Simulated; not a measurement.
# KCl (model cell, started as NiAs type): from the cell to its phonons

Task: relax KCl (model cell, started as NiAs type), then find its harmonic phonons.

Calculated with an electronic-structure code; DFT LDA, scalar-relativistic, plane waves, PAW; PAW set soft_1.

Most raw output is cut from this account.

The structure was built from a prototype and need not be the compound's stable phase.

## 1. Set-up

The structure is hexagonal, space group P6_3/mmc (No. 194). The conventional cell has a = 4.376 Å, b = 4.376 Å, c = 7.002 Å, α = 90.00°, β = 90.00°, γ = 120.00°. K has 6 Cl at 3.07 Å nearest. Cl has 6 K at 3.07 Å nearest. Farther neighbours and most contacts between anions are not listed.

## 2. Relaxation

The cell and atoms are relaxed, since residual forces and stress would shift the frequencies.

Contents of input.yaml:

```yaml
crystal:
  lattice:
    - [4.376, 0.0, 0.0]
    - [-2.188, 3.78973, 0.0]
    - [0.0, 0.0, 7.0016]
  atoms:
    - { symbol: K, position: [0.0, 0.0, 0.0] }
    - { symbol: K, position: [0.0, 0.0, 0.5] }
    - { symbol: Cl, position: [0.333333, 0.666667, 0.25] }
    - { symbol: Cl, position: [0.666667, 0.333333, 0.75] }
kpoints:
  mp_grid: { grid: [6, 6, 4] }
hamiltonian:
  xc: lda
  pseudopotentials: { kind: paw, paw: { folder: soft_1 }, xc_functional: pbe }
scf:
  occupations: { method: gaussian, width: 0.02 }
output:
  forces: true
  stress: true
  eigenvalues: true
relax:
  adjacent_minimum: "off"
  f_tol: 0.005
  max_steps: 80
  cell: { stress_tol: 0.05 }
```

The run is started by

```console
dft run input.yaml --threads 4 --pin off --max-ram 10240MiB --backend cpu --events-out ev --progress --plain --runs-dir out
```

Wall time 4.6 s (4 threads of Arm Neoverse V1, shared host); peak memory 0.39 GiB.

Step by step:

```
step  energy less that of the first step (eV)  largest force component (eV/Å)  pressure (GPa)  volume (Å³)
   1                                   0.0000                          0.0000           -0.64       116.11
   2                                  -0.0435                          0.0000           -0.15       113.41
   3                                  -0.0587                          0.0000            0.10       111.88
   4                                  -0.0588                          0.0000            0.01       112.26
  5*                                  -0.0588                          0.0000            0.01       112.26
```

Relaxation steps marked * repeat the geometry before them on a plane-wave basis chosen anew for their cell, so energy and pressure can jump there.

Forces are held to the 24 operations that the run works with; a distortion that breaks them can't arise in this run.

| conventional cell, symmetrised | before | after | change |
| --- | --- | --- | --- |
| a (Å) | 4.376 | 4.188 | -4.3 % |
| b (Å) | 4.376 | 4.188 | -4.3 % |
| c (Å) | 7.002 | 7.389 | +5.5 % |
| volume (Å³/atom) | 29.03 | 28.06 | -3.3 % |

Final coordinates:

```xyz
4
Lattice="4.1885 0.0000 0.0000 -2.0942 3.6273 0.0000 0.0000 0.0000 7.3890" Properties=species:S:1:pos:R:3 pbc="T T T"
K     0.0000    0.0000    0.0000
K     0.0000    0.0000    3.6945
Cl    0.0000    2.4182    1.8472
Cl    2.0942    1.2091    5.5417
```

Numbers from this step:

- pressure: 0.01344 GPa
- gap on the k-mesh: 5.032 eV
- volume per atom: 28.06 Å³
- direct gap on mesh: 5.032 eV

In this step the volume went from 29.03 to 28.06 Å³/atom.

## 3. Tight relaxation

Phonons need a cell at rest on their own settings, so the relaxation is repeated with tight tolerances on forces and stress, using the mesh and the filling of the phonon run that follows.

input.yaml, the sections that differ from step 2:

```yaml
crystal:
  lattice:
    - [4.1884587911, 0.0, 0.0]
    - [-2.0942293955, 3.6273117158, 0.0]
    - [0.0, 0.0, 7.3889795512]
  atoms:
    - { symbol: K, position: [0.0, 0.0, 0.0] }
    - { symbol: K, position: [0.0, 0.0, 0.5] }
    - { symbol: Cl, position: [0.3333333333, 0.6666666667, 0.25] }
    - { symbol: Cl, position: [0.6666666667, 0.3333333333, 0.75] }
scf:
  occupations: { method: fixed }
relax:
  adjacent_minimum: "off"
  f_tol: 0.001
  max_steps: 60
  cell: { stress_tol: 0.01 }
# kpoints, hamiltonian, output: as in step 2
```

Run time: 2.7 s. Hardware: 4 threads; peak memory 0.38 GiB.

Little changed from the start: no atom moved by 0.005 Å and no cell edge by 0.1 %.

This step gave:

- pressure: 0.004091 GPa
- gap on the k-mesh: 5.030 eV
- volume per atom: 28.08 Å³
- direct gap on mesh: 5.030 eV

The forces vanish by symmetry and the pressure is 0.004 GPa, within the tolerances set. The cell now holds 28.08 Å³/atom.

## 4. Modes at Γ

The zone centre comes first: it holds the modes that light can see, as far as symmetry allows. The response to a homogeneous field gives the Born charges and the dielectric tensor, and its change with displacement the Raman tensors.

input.yaml, the sections that differ from step 3:

```yaml
crystal:
  lattice:
    - [4.1886849741, 0.0, 0.0]
    - [-2.094342487, 3.6275075961, 0.0]
    - [0.0, 0.0, 7.3909153336]
  atoms:
    - { symbol: K, position: [0.0, 0.0, 0.0] }
    - { symbol: K, position: [0.0, 0.0, 0.5] }
    - { symbol: Cl, position: [0.3333333333, 0.6666666667, 0.25] }
    - { symbol: Cl, position: [0.6666666667, 0.3333333333, 0.75] }
output:
  eigenvalues: true
phonons:
  method: dfpt
  dielectric: true
  rigid_motions: translations
  raman: true
# kpoints, hamiltonian, scf: as in step 3
# relax: removed
```

It took 1.9 min on 4 threads; peak memory 1.1 GiB; 7.3 min of CPU time.

Numbers from this step:

```yaml
sum_rule_residual_before_enforcement: 4.14e-5 eV/Å²
miss_of_the_charge_sum_rule: 1.48e-5 e
point_group: 6/mmm
highest_optical_mode_at_the_zone_centre_no_lo_to_term: 179.9 cm⁻¹
lowest_optical_zone_centre_mode: 101.6 cm⁻¹
mean_high_frequency_dielectric_constant: 2.510
largest_born_charge_third_of_the_trace: 1.113 e
mean_static_dielectric_constant: 4.814
top_of_the_zone_centre_spectrum_with_the_field: 229.5 cm⁻¹
```

Without the LO-TO term. Patterns of degenerate modes are one choice out of their space. The modes at Γ (shares of kinetic energy by element, %):

```
mode  frequency (cm⁻¹)  symmetry  K %  Cl %
   1               0.0  acoustic   52    48
   2               0.0  acoustic   52    48
   3               0.0  acoustic   52    48
   4             101.6       E2u  100     0
   5             101.6       E2u  100     0
   6             119.5       E2g    0   100
   7             119.5       E2g    0   100
   8             155.4       E1u   48    52
   9             155.4       E1u   48    52
  10             163.4       B1g    0   100
  11             167.1       A2u   48    52
  12             179.9       B2u  100     0
```

Displacements in mode 4 (101.6 cm⁻¹), the largest set to 1:
```
K1  -1.00 -0.04  0.00
K2   1.00  0.04  0.00
Cl3  0.00  0.00  0.00
Cl4  0.00  0.00  0.00
```

Displacements in mode 12 (179.9 cm⁻¹), the largest set to 1:
```
K1   0.00  0.00  1.00
K2   0.00  0.00 -1.00
Cl3  0.00  0.00  0.00
Cl4  0.00  0.00  0.00
```

Optical modes at the zone centre, without and with the macroscopic field of the longitudinal modes; each column is sorted by frequency, so a row need not hold one and the same mode. Modes with and without the field, by row:

| rank among optical modes | no field (cm⁻¹) | q along (1, 0, 0) (cm⁻¹) | q along (0, 0, 1) (cm⁻¹) |
| --- | --- | --- | --- |
| 1 | 101.6 | 101.6 | 101.6 |
| 2 | 101.6 | 101.6 | 101.6 |
| 3 | 119.5 | 119.5 | 119.5 |
| 4 | 119.5 | 119.5 | 119.5 |
| 5 | 155.4 | 155.4 | 155.4 |
| 6 | 155.4 | 163.4 | 155.4 |
| 7 | 163.4 | 167.1 | 163.4 |
| 8 | 167.1 | 179.9 | 179.9 |
| 9 | 179.9 | 216.1 | 229.5 |

Born charge (rows field, columns displacement) (e), principal values of the symmetric part by kind of site:

| atom | atoms with these values | low | middle | high | mean |
| --- | --- | --- | --- | --- | --- |
| K1 | 2 | 1.09 | 1.09 | 1.15 | 1.11 |
| Cl3 | 2 | -1.15 | -1.09 | -1.09 | -1.11 |

In full for K1:

```
1.09 0.00 0.00
0.00 1.09 0.00
0.00 0.00 1.15
```

High-frequency dielectric tensor:

```
2.50 0.00 0.00
0.00 2.50 0.00
0.00 0.00 2.54
```

Static dielectric tensor (ions relaxed, fixed cell):

```
4.83 0.00 0.00
0.00 4.83 0.00
0.00 0.00 4.78
```

Transverse modes. Lines of the infrared spectrum (strongest = 100):

```csv
position (cm⁻¹),label,relative intensity
102,E2u,0.0
119,E2g,0.0
155,E1u,100
163,B1g,0.0
167,A2u,56
180,B2u,0.0
```

Activity x (w_L - w)^4 (n + 1)/w, 532 nm, 300 K; modes without the macroscopic field alone. Raman lines, with heights relative to the strongest:

```
position (cm⁻¹)  label  relative intensity
            102    E2u                 0.0
            119    E2g                 100
            155    E1u                 0.0
            163    B1g                 0.0
            167    A2u                 0.0
            180    B2u                 0.0
```

Before it was imposed, the acoustic sum rule was missed by 4.1e-5 eV/Å² and the charge sum rule by 1.5e-5 e. Small misses are needed for a sound result but don't prove that mesh and cutoff are converged. The lowest optical mode is real, 102 cm⁻¹.

## 5. The dispersion

Stability and thermal properties need the whole zone. Linear response on a 3×3×2 q mesh gives force constants as far as a supercell of that size would, and the tensors from the zone-centre run are typed in so that the long-range dipole term is interpolated apart.

input.yaml, the sections that differ from step 4:

```yaml
phonons:
  method: dfpt
  qmesh: [3, 3, 2]
  temperatures: { t_max: 1000, t_step: 50 }
  qpath:
    path:
      - [[0.0, 0.0, 0.0], [0.5, 0.0, 0.0], [0.33333333, 0.33333333, 0.0], [0.0, 0.0, 0.0], [0.0, 0.0, 0.5], [0.5, 0.0, 0.5], [0.33333333, 0.33333333, 0.5], [0.0, 0.0, 0.5]]
      - [[0.5, 0.0, 0.5], [0.5, 0.0, 0.0]]
      - [[0.33333333, 0.33333333, 0.5], [0.33333333, 0.33333333, 0.0]]
    npoints: 10
  non_analytic_term:
    high_frequency_dielectric_tensor: [[2.4969, 0.0, 0.0], [0.0, 2.4969, 0.0], [0.0, 0.0, 2.5354]]
    born_effective_charges:
      - { species: K, tensor: [[1.0931, 0.0, 0.0], [0.0, 1.0931, 0.0], [0.0, 0.0, 1.1539]] }
      - { species: K, tensor: [[1.0931, 0.0, 0.0], [0.0, 1.0931, 0.0], [0.0, 0.0, 1.1539]] }
      - { species: Cl, tensor: [[-1.0931, 0.0, 0.0], [0.0, -1.0931, 0.0], [0.0, 0.0, -1.1539]] }
      - { species: Cl, tensor: [[-1.0931, 0.0, 0.0], [0.0, -1.0931, 0.0], [0.0, 0.0, -1.1539]] }
    source: "zone-centre run at this cell"
# crystal, kpoints, hamiltonian, scf, output: as in step 4
```

It took 99 s on 4 threads; peak memory 0.75 GiB; 6.4 min of CPU time.

Numbers from this step:

```
sum-rule residual before enforcement                    : 3.76e-5 eV/Å²
lowest frequency on the path                            : 0 cm⁻¹
highest frequency on the path or at a solved wavevector : 229.5 cm⁻¹
mean frequency                                          : 125.8 cm⁻¹
Debye temperature (second moment)                       : 246 K
logarithmic mean frequency                              : 117.7 cm⁻¹
lowest mode on the q mesh (acoustic modes at Γ apart)   : 42.4 cm⁻¹
zero-point energy per atom                              : 23.39 meV
heat capacity at 300 K                                  : 24.13 J/(mol atoms K)
vibrational entropy at 300 K                            : 39.63 J/(mol atoms K)
```

Frequencies (cm⁻¹) solved at each irreducible wavevector; negative means imaginary. Frequencies by wavevector, by row:

| q in reciprocal lattice units | star | mode 1 | mode 2 | mode 3 | mode 4 | mode 10 | mode 11 | mode 12 |
| --- | --- | --- | --- | --- | --- | --- | --- | --- |
| 0 0 0 | 1 | 0 | 0 | 0 | 101.6 | 163.4 | 167.1 | 179.9 |
| 0 0 -0.5 | 1 | 59.8 | 59.8 | 59.8 | 59.8 | 144.2 | 215.8 | 215.8 |
| 0 0.3333 0 | 6 | 42.4 | 71.1 | 106.2 | 106.5 | 164 | 174.2 | 190.4 |
| 0 0.3333 -0.5 | 6 | 70.5 | 70.5 | 74.9 | 74.9 | 155.6 | 171.8 | 171.8 |
| 0.3333 0.3333 0 | 2 | 84.8 | 91.8 | 91.8 | 111.5 | 158.1 | 158.1 | 175.8 |
| 0.3333 0.3333 -0.5 | 2 | 85.9 | 85.9 | 102.7 | 102.7 | 160.1 | 165.7 | 165.7 |

Interpolated from a 3×3×2 q mesh, with the LO-TO term (at Γ the limit along the path; where Γ stands inside the path, tables give the limit on arrival). The phonon branches at the labelled points (cm⁻¹):

```
    point  branch 1  branch 2  branch 3  branch 4  branch 9  branch 10  branch 11  branch 12
        Γ         0         0         0       102       163        167        180        216
  halfway        34        58        85       105       158        162        174        201
        M        50        76        98       109       159        160        168        178
  halfway        76        82        91       101       157        160        164        177
        K        85        92        92       112       155        158        158        176
  halfway        52        66        90       103       159        160        174        195
        Γ         0         0         0       102       163        167        180        216
  halfway        31        31        50        86       153        153        198        226
        A        60        60        60        60       144        144        216        216
  halfway        64        64        66        66       162        162        179        179
        L        75        75        99        99       162        162        166        166
  halfway        78        78       108       108       161        161        165        165
        H        86        86       103       103       160        160        166        166
  halfway        60        60        79        79       164        164        171        171
        A        60        60        60        60       144        144        216        216
jump to L        75        75        99        99       162        162        166        166
  halfway        58        85        95       100       156        161        168        173
        M        50        76        98       109       159        160        168        178
jump to H        86        86       103       103       160        160        166        166
  halfway        89        89        91       110       150        163        163        171
        K        85        92        92       112       155        158        158        176
```

The phonon density of states has structure finer than the step of the table below, so its rows give means over 5 cm⁻¹, whole bins alone (the curve runs from 1 to 229 cm⁻¹). Peaks (cm⁻¹: height): 105.0: 0.0973, 113.0: 0.0970, 127.0: 0.102, 147.0: 0.130, 157.0: 0.194, 163.0: 0.213, 173.0: 0.120.

Tetrahedra on a 18×18×10 mesh, mean over bins of 2 cm-1. Interpolated from a 3×3×2 q mesh. Table of phonon density of states by wavenumber; means over each step:

```csv
wavenumber (cm⁻¹),phonon density of states (1/cm⁻¹/cell)
5,1.4e-4
10,6.8e-4
15,0.00192
20,0.00343
25,0.00551
30,0.00804
35,0.0113
40,0.0153
45,0.0207
50,0.0293
55,0.0392
60,0.0430
65,0.0494
70,0.0592
75,0.0702
80,0.0813
85,0.0844
90,0.0753
95,0.0741
100,0.0851
105,0.0841
110,0.0516
115,0.0718
120,0.0609
125,0.0881
130,0.0838
135,0.0789
140,0.0912
145,0.101
150,0.116
155,0.147
160,0.175
165,0.162
170,0.100
175,0.0946
180,0.0370
185,0.0232
190,0.0186
195,0.0156
200,0.0130
205,0.0107
210,0.00829
215,0.00527
220,0.00236
225,6.0e-4
```

(Continued in part 2 of 2.)

[Logs are printed without paths, hosts, clocks, repeated set-up lines and the standing remarks that a program may print on its own settings, such as how far it seeks lower states.]

[Hosts, paths, dates, database ids (printed as entryN), source tags and the programs' standing remarks are cut or masked in the printed files.]
